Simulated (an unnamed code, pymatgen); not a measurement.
**Na₂VN₂: how the pattern answers vacancies on the Na site 2**

```cif
data_sample
_cell_length_a 2.97112
_cell_length_b 2.97112
_cell_length_c 8.85946
_cell_angle_alpha 90.0000
_cell_angle_beta 90.0000
_cell_angle_gamma 120.0000
_space_group_name_H-M_alt 'P-3m1'
_space_group_IT_number 164
loop_
_space_group_symop_operation_xyz
  'x,y,z'
  '-x,-y,-z'
  '-y,x-y,z'
  'y,-x+y,-z'
  '-x+y,-x,z'
  'x-y,x,-z'
  'y,x,-z'
  '-y,-x,z'
  'x-y,-y,-z'
  '-x+y,y,z'
  '-x,-x+y,-z'
  'x,x-y,z'
loop_
_atom_site_label
_atom_site_type_symbol
_atom_site_fract_x
_atom_site_fract_y
_atom_site_fract_z
_atom_site_occupancy
  V1 V 0.000000 0.000000 0.000000 1
  Na1 Na 0.333333 0.666667 0.69376 1
  N1 N 0.333333 0.666667 0.12045 1
```

A made-up structure: cell and coordinates come from a PBE relaxation of a made-up starting structure.

Simulated with pymatgen: kinematic powder X-ray diffraction, neutral independent atoms without anomalous dispersion, Lorentz-polarisation factor of an unpolarised beam without monochromator; isotropic B of 0.47 Å² (V), 0.65 Å² (Na) and 0.59 Å² (N). In this Laue class inequivalent planes fall at the same angle; a line is named by one strong member, which may differ between radiations.

Radiation: Cu Kα1 X-rays, λ = 1.54056 Å; lines of intensity 0.1 or more. Sites are counted in the order of the table. The series: vacancies on the Na site 2. At x = 0.3 the mixed sites hold 0.7 Na (multiplicity 2), and the other members scale with x.

Line positions don't change along the series; relative intensities do.

```
2θ (°)  hkl  x = 0   0.05   0.15    0.3
  9.98  001  100.0  100.0  100.0  100.0
 20.03  002    1.5    1.8    2.5    3.7
 30.24  003   11.8   10.8    9.0    6.8
 34.84  100    0.6    0.8    1.0    1.4
 36.33  101   22.1   20.5   17.7   14.5
 40.51  012   37.9   35.5   31.0   25.3
 40.70  004    0.9    0.9    0.8    0.7
 46.79  013    9.0    8.8    8.4    7.9
 51.53  005    0.1   <0.1   <0.1   <0.1
 54.63  104    9.6    9.1    8.1    7.0
 62.47  110    8.8    8.2    7.2    5.8
 62.89  006    1.0    1.0    0.8    0.7
 63.44  111    2.8    2.8    2.9    2.9
 63.72  105    7.8    7.3    6.5    5.5
```

Among lines that reach an intensity of 2 and stay in both lists, at x = 0.3 002 rises most in proportion (1.5 to 3.7) and 003 falls most (11.8 to 6.8). Each list is scaled to its own strongest line, so a change of that line moves all others; ratios of lines are what counts.

The same ends with neutrons of λ = 2.41 Å (isotropic B of 0.9 Å² (V), 0.95 Å² (Na) and 0.92 Å² (N)), 2θ from 5° to 150°, the lines of either list (24 at most); a dash means under 0.1:

```csv
2θ (°),hkl,x = 0,0.3
15.63,001,67.9,88.5
31.57,002,3.5,1.7
48.16,003,2.5,5.0
55.85,100,28.1,27.0
58.37,101,18.3,29.6
65.58,102,100.0,100.0
65.92,004,12.7,15.0
76.80,013,47.0,48.7
85.70,005,14.0,13.1
91.75,104,13.7,13.9
108.42,110,45.1,43.0
110.67,111,15.8,20.6
111.32,105,25.4,26.6
117.64,112,3.2,1.6
130.46,113,5.5,10.7
138.99,200,14.4,13.8
140.41,106,18.7,28.1
142.33,021,10.7,17.3
144.38,007,6.1,5.8
```

Measured cost of this study's runs, whether or not they are used above (Na2VN2), all on 4 threads of Arm Neoverse V1, shared host:

| program | run | level | atoms | k-mesh | cutoff | runs | wall time |
| --- | --- | --- | --- | --- | --- | --- | --- |
| pymatgen | X-ray powder pattern | – | – | – | – | 3 | 1.5 to 1.6 s each |
| pymatgen | neutron powder pattern | – | – | – | – | 2 | 1.5 to 1.6 s each |
| unnamed code | cell relaxation | PBE, spin-polarised | 5 | 9×9×3 | 420 eV | 1 | 27 s |

[Logs are printed without paths, hosts, clocks, repeated set-up lines and the standing remarks that a program may print on its own settings, such as how far it seeks lower states.]

[A formula made up here can match a known compound.]
